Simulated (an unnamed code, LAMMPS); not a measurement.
# A ladder of settings on glassy 67P2O5-33MgO (mol %) (80 atoms), part 2 of 4

Aim: see how far forces, energy, pressure and gap of glassy 67P2O5-33MgO (mol %) (80 atoms) move when the settings change, and what each change costs. A setting counts as converged where the r.m.s. difference of forces stays under 1 % of the r.m.s. force.

unnamed code; Kohn-Sham DFT, PBE, PAW (set soft_2), plane waves.

The cell: 20 P, 5 Mg and 55 O. The quench rate of 25 K/ps is orders of magnitude faster than experiment. The starting topology of bonds comes from the classical model. Only the Γ point is sampled in the main run, in a cell whose shortest periodic width is 10 Å.

So far. Step 4 (Accuracy high): Forces differ from the reference by 0.013 meV/Å r.m.s., 0.001 % of their size, well within a tolerance of 1 %.

## 5. Functional RPBE

This functional strengthens the gradient correction of exchange, which tends to weaken binding against PBE.

This step: Kohn-Sham DFT, RPBE, PAW (set soft_2), plane waves (unnamed code).

input.yaml reads:

```yaml
crystal:
  lattice:
    - [10.3354, 0.0, 0.0]
    - [0.0, 10.3354, 0.0]
    - [0.0, 0.0, 10.3354]
  atoms:
    [... the 80 atom lines of step 3 ...]
kpoints:
  mp_grid: { grid: [1, 1, 1] }
hamiltonian:
  xc: rpbe
scf:
  occupations: { method: fermi_dirac, width: 0.05 }
output:
  forces: true
  stress: true
  populations: intrinsic
  dos:
    method: { smearing: { sigma: 0.1 } }
    de: 0.1
    projected: { site_lists: { Mg: [Mg], O: [O], P: [P] } }
  eigenvalues: true
```

On the command line:

```sh
> dft run input.yaml --threads 4 --pin off --max-ram 8192MiB --backend cpu --events-out ev --progress --plain --runs-dir out
```

Numbers of over 12 decimals in the logs are rounded to 6 here.

The program printed:

```text
[...]
Crystal: 80 atoms, lattice volume = 1104.033 Å³
Basis set: ecut = 420 eV, 21631 PW (Γ), exchange–correlation on 144×144×144 points (8 copies of the dense FFT grid, shifted against one another)
Bands: 320, of which v1, the nominal top of the filled ones, is band 240 counted from 1 (239 counted from 0)
Symmetry: 1 space group operations
[...]
k-points: 1
[...]
SCF iter   1: F=—  HF=-56137.384228 eV  |F-HF|=—  |Δ(HF+E_count)|=         —  Δρ=5.97e-3  dr2=4.84e-1  ethr=1.77e-3  ⟨swp⟩=7.0  Hψ=1672  notcnv=0  defer=56
[...]
SCF iter   9: F=—  HF=-56137.274045 eV  |F-HF|=—  |Δ(HF+E_count)|=   4.12e-7  Δρ=5.21e-6  dr2=2.58e-7  ethr=2.24e-10  ⟨swp⟩=3.0  Hψ=522  notcnv=0  defer=74
SCF iter  10: F=-56137.274045 eV  HF=-56137.274045 eV  |F-HF|=1.20e-8  |Δ(HF+E_count)|=   6.72e-9  Δρ=1.89e-6  dr2=3.55e-8  ethr=2.08e-11  ⟨swp⟩=18.0  Hψ=2102  notcnv=0
SCF 1 converged in 10 iterations: F = -56137.274045 eV  dr2 = 3.55e-8
[...]
SCF converged after 10 iterations
Free energy (F): -56137.274045 eV
[...]
Internal energy: -56137.274045 eV  (E = F + TS)
E sigma→0 (E₀):  -56137.274045 eV
Fermi energy:    4.758608 eV
[...]
Σ components = -56137.274045   (vs F -56137.274045, Δ=0.00e0)
--- Forces (eV/Å), atoms counted from 1 ---
  atom   1  P     -0.68886462    -0.65692586    -3.93027288
  atom   2  P      4.34276120     1.23588705    -0.82547008
  atom   3  P      0.88006024     1.37036245     2.43683854
  atom   4  P     -0.68149701     3.79804186     0.60625719
[...]
atom  80  O     -0.61002049    -0.01419341    -0.11320332
  max |Σ_I F_I| component: 7.26e-5 eV/Å
--- Stress (GPa, compression-positive) ---
        2.889669      -0.831375      -1.197502
       -0.831372       1.756327      -0.723354
       -1.197507      -0.723356       3.021482
  P = ⅓ Tr σ = 2.5558 GPa (25.558 kbar)
--- Band table (eV) ---
[...]
--- intrinsic populations: 80 sites ---
  site symbol       q [e]
     0      P      2.8175
     1      P      2.8330
     2      P      2.8042
[...]
79      O      7.0830
  spilling = 0.000000 (of n_electrons = 480.000000)
```

It took 13 s on 4 threads of Arm Neoverse V2, shared host; peak memory 1.3 GiB.

Forces differ from the reference by 76 meV/Å r.m.s., 5.7 % of their size; the pressure by +3.0 GPa and the gap by +0.038 eV.

## 6. Cutoff 600 eV

A higher cutoff tests whether the basis of the reference is converged. It goes from 420 to 600 eV.

This step: Kohn-Sham DFT, PBE, PAW (set soft_2), plane waves (unnamed code).

input.yaml, as its differences from that of step 5:

```diff
@@ -10,3 +10,3 @@
 hamiltonian:
-  xc: rpbe
+  xc: pbe
 scf:
@@ -16,3 +16,3 @@
   stress: true
-  populations: intrinsic
+  populations: true
   dos:
@@ -22 +22,3 @@
   eigenvalues: true
+basis:
+  ecutwfc: "600 eV"
```

The program printed:

```text
[...]
Crystal: 80 atoms, lattice volume = 1104.033 Å³
Basis set: ecut = 600 eV, 37073 PW (Γ), exchange–correlation on 180×180×180 points (8 copies of the dense FFT grid, shifted against one another)
Bands: 320, of which v1, the nominal top of the filled ones, is band 240 counted from 1 (239 counted from 0)
Symmetry: 1 space group operations
[...]
k-points: 1
[...]
SCF iter   1: F=—  HF=-55961.744864 eV  |F-HF|=—  |Δ(HF+E_count)|=         —  Δρ=4.61e-3  dr2=3.19e-1  ethr=1.77e-3  ⟨swp⟩=7.0  Hψ=1674  notcnv=0  defer=58
[...]
SCF iter   9: F=—  HF=-55961.659501 eV  |F-HF|=—  |Δ(HF+E_count)|=   5.93e-7  Δρ=4.66e-6  dr2=2.20e-7  ethr=2.29e-10  ⟨swp⟩=3.0  Hψ=548  notcnv=0  defer=74
SCF iter  10: F=-55961.659501 eV  HF=-55961.659501 eV  |F-HF|=1.15e-8  |Δ(HF+E_count)|=   4.12e-8  Δρ=2.22e-6  dr2=4.73e-8  ethr=2.08e-11  ⟨swp⟩=18.0  Hψ=2134  notcnv=0
SCF 1 converged in 10 iterations: F = -55961.659501 eV  dr2 = 4.73e-8
[...]
SCF converged after 10 iterations
Free energy (F): -55961.659501 eV
[...]
Internal energy: -55961.659501 eV  (E = F + TS)
E sigma→0 (E₀):  -55961.659501 eV
Fermi energy:    4.566663 eV
[...]
Σ components = -55961.659501   (vs F -55961.659501, Δ=0.00e0)
--- Forces (eV/Å), atoms counted from 1 ---
  atom   1  P     -0.65258911    -0.63864219    -3.91741037
  atom   2  P      4.30956606     1.26286568    -0.77995126
  atom   3  P      0.91481290     1.34661167     2.44369323
  atom   4  P     -0.69233399     3.73258901     0.61899986
[...]
atom  80  O     -0.65418835    -0.09033001    -0.19224254
  max |Σ_I F_I| component: 3.03e-5 eV/Å
--- Stress (GPa, compression-positive) ---
       -0.029373      -0.804714      -1.193200
       -0.804712      -1.217856      -0.677375
       -1.193204      -0.677377      -0.024667
  P = ⅓ Tr σ = -0.4240 GPa (-4.240 kbar)
--- Band table (eV) ---
[...]
--- Löwdin populations: 80 sites ---
  site symbol       q [e]
     0      P      2.7963
     1      P      2.8142
     2      P      2.7780
[...]
79      O      6.9412
  spilling = 0.016711 (of n_electrons = 480.000000)
```

Elapsed: 23 s, on 4 threads; peak memory 2 GiB.

Forces differ from the reference by 0.98 meV/Å r.m.s., 0.073 % of their size, well within a tolerance of 1 %; the energy by -4.2 meV/atom. It took 23 s and 10 cycles; the reference's time can't be set against it, since the two runs asked for unlike analyses.

## 7. K-mesh 2×2×2

Large cells are often run on few k-points; this run checks whether the reference had enough.

input.yaml, as its differences from that of step 6:

```diff
@@ -8,3 +8,3 @@
 kpoints:
-  mp_grid: { grid: [1, 1, 1] }
+  mp_grid: { grid: [2, 2, 2] }
 hamiltonian:
@@ -22,3 +22 @@
   eigenvalues: true
-basis:
-  ecutwfc: "600 eV"
```

The program printed:

```text
[...]
Crystal: 80 atoms, lattice volume = 1104.033 Å³
Basis set: ecut = 420 eV, 21631 PW (Γ), exchange–correlation on 144×144×144 points (8 copies of the dense FFT grid, shifted against one another)
Bands: 320, of which v1, the nominal top of the filled ones, is band 240 counted from 1 (239 counted from 0)
Symmetry: 1 space group operations
[...]
k-points: 8
[...]
SCF iter   1: F=—  HF=-55961.482063 eV  |F-HF|=—  |Δ(HF+E_count)|=         —  Δρ=4.51e-3  dr2=3.14e-1  ethr=1.77e-3  ⟨swp⟩=7.0  Hψ=13152  notcnv=0  defer=472
[...]
SCF iter   9: F=—  HF=-55961.405264 eV  |F-HF|=—  |Δ(HF+E_count)|=   4.97e-7  Δρ=4.31e-6  dr2=1.95e-7  ethr=2.37e-10  ⟨swp⟩=3.0  Hψ=4257  notcnv=0  defer=594
SCF iter  10: F=-55961.405264 eV  HF=-55961.405264 eV  |F-HF|=1.60e-8  |Δ(HF+E_count)|=   5.70e-8  Δρ=2.26e-6  dr2=4.86e-8  ethr=2.08e-11  ⟨swp⟩=18.8  Hψ=17054  notcnv=0
SCF 1 converged in 10 iterations: F = -55961.405264 eV  dr2 = 4.86e-8
[...]
SCF converged after 10 iterations
Free energy (F): -55961.405264 eV
[...]
Internal energy: -55961.405264 eV  (E = F + TS)
E sigma→0 (E₀):  -55961.405264 eV
Fermi energy:    4.613722 eV
[...]
Σ components = -55961.405264   (vs F -55961.405264, Δ=0.00e0)
--- Forces (eV/Å), atoms counted from 1 ---
  atom   1  P     -0.64851161    -0.63945382    -3.91780273
  atom   2  P      4.30526123     1.25267340    -0.77780260
  atom   3  P      0.90976290     1.34095012     2.43846189
  atom   4  P     -0.70006174     3.72211725     0.62026623
[...]
atom  80  O     -0.64734014    -0.09768220    -0.18523148
  max |Σ_I F_I| component: 3.38e-5 eV/Å
--- Stress (GPa, compression-positive) ---
       -0.025182      -0.805785      -1.193894
       -0.805783      -1.211011      -0.670711
       -1.193899      -0.670713      -0.031492
  P = ⅓ Tr σ = -0.4226 GPa (-4.226 kbar)
--- Band table (eV; the first three rows and the last of 8) ---
[...]
--- Löwdin populations: 80 sites ---
  site symbol       q [e]
     0      P      2.7959
     1      P      2.8135
     2      P      2.7777
[...]
79      O      6.9414
  spilling = 0.016661 (of n_electrons = 480.000000)
```

The job ended after 2 min (4 threads; peak memory 6.3 GiB; 8 min of CPU time).

Forces differ from the reference by 7.5 meV/Å r.m.s., 0.56 % of their size, within a tolerance of 1 %; the energy by -1.0 meV/atom. It took 2 min and 10 cycles; the reference's time can't be set against it, since the two runs asked for unlike analyses.

## 8. Charge -1 (smearing 0.025 eV, spin polarised)

One electron is added with the atoms held, which probes the frontier levels; spin is allowed. Besides, the occupations change to fermi-dirac smearing of 0.025 eV.

input.yaml, the sections that differ from step 7:

```yaml
total_charge: -1
kpoints:
  mp_grid: { grid: [1, 1, 1] }
scf:
  occupations: { method: fermi_dirac, width: 0.025 }
output:
  forces: true
  stress: true
  populations: true
  dos:
    method: { smearing: { sigma: 0.1 } }
    de: 0.1
    projected: { site_lists: { Mg: [Mg], O: [O], P: [P] } }
  eigenvalues: true
  write_density: true
  write_potential: true
  volumetric_format: npy
magnetization:
  spin_polarized: true
# crystal, hamiltonian: as in step 7
```

The program printed:

```text
[...]
Crystal: 80 atoms, lattice volume = 1104.033 Å³
Basis set: ecut = 420 eV, 21631 PW (Γ), exchange–correlation on 144×144×144 points (8 copies of the dense FFT grid, shifted against one another)
Bands: 321, of which v1, the nominal top of the filled ones, is band 241 counted from 1 (240 counted from 0)
Symmetry: 1 space group operations
[...]
k-points: 1
[...]
SCF iter   1: F=—  HF=-56004.530422 eV  |F-HF|=—  |Δ(HF+E_count)|=         —  Δρ=5.85e-2 (↑5.85e-2 ↓5.85e-2)  dr2=1.61e2  dr2_m=0.00e0  M=0.000 μB ∫|m|=0.000 μB  β_m=0.30  ethr=3.10e-3  ⟨swp⟩=7.0  Hψ=1606  notcnv=0  defer=39
[...]
spin=Collinear: Resta preconditioning applied to the charge; magnetization (m = ρ↑ − ρ↓) channel mixes plain (no charge-response kernel on spin).
SCF iter   2: F=—  HF=-55967.119310 eV  |F-HF|=—  |Δ(HF+E_count)|=    3.74e1  Δρ=2.90e-2 (↑2.90e-2 ↓2.90e-2)  dr2=4.27e1  dr2_m=0.00e0  M=0.000 μB ∫|m|=0.000 μB  β_m=0.43  ethr=3.10e-3  ⟨swp⟩=3.0  Hψ=592  notcnv=0  defer=74
SCF iter   3: F=—  HF=-55956.358647 eV  |F-HF|=—  |Δ(HF+E_count)|=    1.08e1  Δρ=1.20e-2 (↑1.20e-2 ↓1.20e-2)  dr2=4.29e0  dr2_m=0.00e0  M=0.000 μB ∫|m|=0.000 μB  β_m=0.61  ethr=3.10e-3  ⟨swp⟩=4.0  Hψ=626  notcnv=0  defer=73
[...]
SCF iter  14: F=—  HF=-55955.682939 eV  |F-HF|=—  |Δ(HF+E_count)|=   1.79e-7  Δρ=1.20e-6 (↑1.20e-6 ↓1.12e-6)  dr2=5.88e-8  dr2_m=8.08e-10  M=0.921 μB ∫|m|=0.998 μB  β_m=0.73  ethr=2.08e-11  ⟨swp⟩=27.0  Hψ=7750  notcnv=0
SCF iter  15: F=-55955.682939 eV  HF=-55955.682939 eV  |F-HF|=4.58e-10  |Δ(HF+E_count)|=   3.98e-8  Δρ=5.76e-7 (↑5.76e-7 ↓5.72e-7)  dr2=1.36e-8  dr2_m=8.60e-11  M=0.921 μB ∫|m|=0.998 μB  ethr=1.22e-11  ⟨swp⟩=11.0  Hψ=4346  notcnv=0
SCF 1 converged in 15 iterations: F = -55955.682939 eV  dr2 = 1.36e-8
[...]
SCF converged after 15 iterations
Magnetization: 0.9211 μB (240.9606 up, 240.0394 down)
Absolute magnetization: 0.9998 μB (∫|ρ↑−ρ↓|, with the PAW one-centre terms)
[...]
Per-site moments (μB) at R_I (Å): [(0.00448735, 0.624913), (0.026937, 0.628220), (0.00527545, 0.616179), (0.00257285, 0.598494), (0.00566252, 0.619667), [...]
Free energy (F): -55955.682939 eV
[...]
Internal energy: -55955.674631 eV  (E = F + TS)
E sigma→0 (E₀):  -55955.678785 eV
Entropy (-TS):   -0.008309 eV (-0.104 meV/atom)
Fermi energy:    5.787303 eV
[...]
Σ components = -55955.682939   (vs F -55955.682939, Δ=0.00e0)
--- Forces (eV/Å), atoms counted from 1 ---
  atom   1  P     -0.46293623    -0.21070945    -3.82042832
  atom   2  P      3.86661318     1.01958036    -1.10392835
  atom   3  P      0.78155900     1.35872302     2.50148645
  atom   4  P     -0.50570668     3.72519884     0.77663635
[...]
atom  80  O     -0.51390114     0.14360980    -0.03994434
  max |Σ_I F_I| component: 5.52e-5 eV/Å
--- Stress (GPa, compression-positive) ---
        1.775974      -0.934719      -1.150943
       -0.934716       0.359310      -0.855284
       -1.150947      -0.855286       1.523067
  P = ⅓ Tr σ = 1.2195 GPa (12.195 kbar)
--- Band table (eV) ---
[...]
--- Löwdin populations: 80 sites ---
  site symbol       q [e]    m [muB]
     0      P      2.8113     0.0140
     1      P      2.8724     0.0953
     2      P      2.7975     0.0182
[...]
79      O      6.9507     0.0008
  spilling = 0.016687 (of n_electrons = 481.000000)
```

Elapsed: 35 s, on 4 threads; peak memory 2.1 GiB; 2.2 min of CPU time.

The program notes that spin was on with no starting moments and the stability of the SCF solution was not settled.

Keys that differ from the reference: magnetization.spin_polarized = true, scf.occupations.width = 0.025 and total_charge = -1.

Forces differ from the reference by 193 meV/Å r.m.s., 14 % of their size. It took 2.5 times the reference's time (shared host, so rough). The charged cell sits on a uniform background, and 2 levels, counted over both spins, are partly filled, with a moment of 0.92 μB; smearing, self-interaction or a start without moments can each leave the charge so.

Read from the output:

* free energy: -55955.6829 eV
* free energy per atom: -699.4460 eV/atom
* SCF cycles: 15
* pressure: 1.219 GPa
* r.m.s. force component: 1.308 eV/Å
* longest force: 5.194 eV/Å
* Fermi energy: 5.787 eV
* gap (highest filled to lowest empty level): 0.1596 eV
* levels partly filled by over 2 per cent: 2
* total moment: 0.9211 μB
* absolute moment: 0.9998 μB
* spilling of the projection: 0.01669

Length of the force by element and coordination:

```
element  coordination  atoms  mean length of the force (eV/Å)  spread  least  most
     Mg           all      5                             1.08   0.289  0.782  1.61
      O           all     55                             1.61   0.859  0.348  3.91
      O             1      9                            0.900   0.517  0.348  2.03
      O             2     43                             1.76   0.815  0.360  3.91
      O             3      3                             1.58    1.16  0.366  3.14
      P           all     20                             3.12    1.13  0.850  5.19
      P             4     17                             3.29   0.979   1.56  5.19
      P             5      2                             2.50    1.65  0.850  4.15
      P             6      1                             1.53       0   1.53  1.53
```

States in the cell by windows of 1 eV, zero at the Fermi level; the larger projections on atomic orbitals stand beside the total:

```
from (eV)  to (eV)  total up  total down   O p  P p  O s
      -18      -17       0.9         0.9   1.0  0.2  0.2
      -17      -16       2.1         2.1   2.4  0.5  0.5
      -16      -15       4.1         3.9   4.7  1.1  0.9
      -15      -14       3.9         4.1   5.0  1.4  0.7
      -14      -13       5.2         5.0   6.7  2.2  0.6
      -13      -12       6.5         6.4   8.8  3.3  0.4
      -12      -11       2.3         2.5   3.2  1.3  0.1
      -11      -10       4.3         4.1   5.9  0.9  1.0
      -10       -9      11.3        11.3  17.0  2.2  2.2
       -9       -8      15.2        15.2  24.5  2.6  2.1
       -8       -7      22.2        22.2  38.6  2.4  1.9
       -7       -6      19.3        19.3  34.0  1.8  1.6
       -6       -5      22.9        22.9  41.9  1.5  1.1
       -5       -4      21.8        21.8  40.8  1.2  0.5
       -4       -3      14.8        14.9  28.1  0.7  0.2
       -3       -2       8.2         8.3  15.7  0.3  0.1
       -2       -1       0.0         0.0   0.0  0.0  0.0
       -1        0       0.8         0.1   0.1  0.1  0.2
        0        1       2.1         1.3   0.6  0.5  0.7
        1        2       3.1         4.6   1.2  1.5  1.4
        2        3       5.2         5.1   1.2  2.1  1.4
        3        4       8.8         8.3   2.3  5.6  2.1
        4        5      13.6        13.7   3.6  9.0  2.2
```

Between -26 and -18 eV lie 106 more states.

The stored curve holds about 437 of the 481 electrons; the rest, give or take the few that broadening carries across the Fermi level, lie in deeper levels below its range.

The levels nearest the highest filled one (over half full), pooled over k-points and spins:

```
level less the highest filled one (eV)  occupation
                                 -2.47           1
                                 -2.33           1
                                 -2.32           1
                                 -2.10           1
                                 -2.09           1
                                     0       0.961
                                 0.160       0.039
                                 0.903           0
                                 0.950           0
                                  1.09           0
                                  1.16           0
                                  1.31           0
```

Spin density in the ac plane at fractional y = 0.466, with atoms of P and Mg and O within 0.2 Å of it.

Values in units of 1e-2 e/Å³, 13 rows by 16 columns, each cell a mean:
```
 0.1  0.4  0.4  0.1  0.2  0.0  0.0  0.0  0.0  0.0  0.0  0.0  0.0  0.0  0.0  0.3
 0.3  0.1  0.1  0.2  0.1  0.0  0.0  0.0  0.0  0.0  0.0  0.0  0.1  0.2  0.1  0.2
 0.0  0.0  0.0  0.0  0.0  0.0  0.1  0.1  0.0  0.0  0.0  0.0  0.0  0.1  0.1  0.0
 0.0  0.0  0.0  0.0  0.0  0.0  0.0  0.0  0.0  0.0  0.0  0.0  0.0  0.0  0.0  0.0
 0.0  0.0  0.0  0.0  0.0  0.0  0.0  0.0  0.0  0.0  0.0  0.0  0.0  0.0  0.0  0.0
 0.0  0.0  0.0  0.0  0.0  0.0  0.0  0.1  0.0  0.0  0.1  0.1  0.1  0.0  0.0  0.0
 0.0  0.0  0.0  0.0  0.0  0.0  0.0  0.0  0.0  0.0  0.0  0.1 -0.1  1.7  0.3  0.0
 0.8  0.3  0.0  0.0  0.0  0.0  0.0  0.0  0.0  0.0  0.0  0.0  0.1  0.4  0.2  0.2
 0.3  0.1  0.0  0.0  0.0  0.0  0.0  0.0  0.0  0.0  0.0  0.0  0.0  0.0  0.1  0.1
 0.0  0.0  0.0  0.0  0.0  0.0  0.0  0.1  0.2  0.1  0.0  0.0  0.1  0.1  0.1  0.0
 0.0  0.0  0.0  0.0  0.0  0.0  0.1  0.1  0.3  0.2  0.4  0.2  0.6  0.6  0.2  0.0
 0.0  0.0  0.0  0.0  0.0  0.0  0.0  0.0  0.2  0.1  0.2  0.1  0.2  0.3  0.2  0.0
 0.0  0.1  0.1  0.0  0.0  0.0  0.0  0.1  0.0  0.0  0.0  0.0  0.0  0.0  0.0  0.0
```
Columns run along a (10.3 Å), rows up along c (10.3 Å). Atoms in or near the plane, at fractional coordinates: P at (0.50, 0.16), P at (0.80, 0.14), Mg at (0.36, 0.60), O at (0.82, 0.48), O at (0.65, 0.16), O at (0.26, 0.90).

Valence density in the ac plane at fractional y = 0.466, with atoms of P and Mg and O within 0.2 Å of it. It is the smooth field of the valence electrons, not physical close to the nuclei.

Values in units of 1e0 e/Å³, 13 rows by 16 columns, each cell a mean:
```
3.0 1.1 0.4 1.5 2.7 0.6 0.4 0.5 0.2 0.0 0.0 0.0 0.1 0.1 0.1 1.0
2.1 1.0 0.5 2.4 4.4 1.0 0.5 0.4 0.1 0.0 0.0 0.0 0.0 0.0 0.1 0.7
0.1 0.1 0.1 0.2 0.3 0.3 1.6 3.2 0.6 0.0 0.0 0.0 0.0 0.0 0.0 0.0
0.0 0.0 0.1 0.1 0.1 0.1 0.8 1.5 0.3 0.0 0.0 0.0 0.0 0.0 0.0 0.0
0.0 0.0 0.1 0.1 0.2 5.5 3.2 0.1 0.0 0.0 0.0 0.0 0.0 0.0 0.0 0.0
0.0 0.0 0.0 0.1 0.3 7.4 4.3 0.1 0.0 0.0 0.0 0.1 0.5 0.7 0.2 0.0
0.2 0.2 0.1 0.1 0.2 0.1 0.1 0.0 0.0 0.0 0.1 0.2 2.9 5.4 0.9 0.1
3.0 2.4 0.3 0.1 0.2 0.1 0.0 0.0 0.0 0.1 0.1 0.1 0.7 1.3 0.4 0.5
2.0 1.6 0.2 0.0 0.0 0.0 0.0 0.0 0.0 0.0 0.0 0.0 0.1 0.3 0.3 0.3
0.1 0.1 0.1 0.0 0.0 0.0 0.1 0.3 0.3 0.2 0.3 0.2 0.3 1.1 0.8 0.1
0.0 0.0 0.1 0.2 0.1 0.0 0.2 0.5 0.4 1.5 4.7 2.2 0.5 0.6 0.4 0.1
0.0 0.0 0.1 0.1 0.1 0.0 0.3 0.7 0.5 1.0 2.8 1.5 0.4 0.5 0.3 0.0
0.2 0.1 0.1 0.1 0.1 0.1 0.6 1.7 0.6 0.1 0.1 0.1 0.3 0.5 0.2 0.1
```
Columns run along a (10.3 Å), rows up along c (10.3 Å). Atoms in or near the plane, at fractional coordinates: P at (0.50, 0.16), P at (0.80, 0.14), Mg at (0.36, 0.60), O at (0.82, 0.48), O at (0.65, 0.16), O at (0.26, 0.90).

(Part 2 of 4 ends here.)

[Logs are printed without paths, hosts, clocks, repeated set-up lines and the standing remarks that a program may print on its own settings, such as how far it seeks lower states.]

[Hosts, paths, dates, database ids (printed as entryN), source tags and the programs' standing remarks are cut or masked in the printed files.]
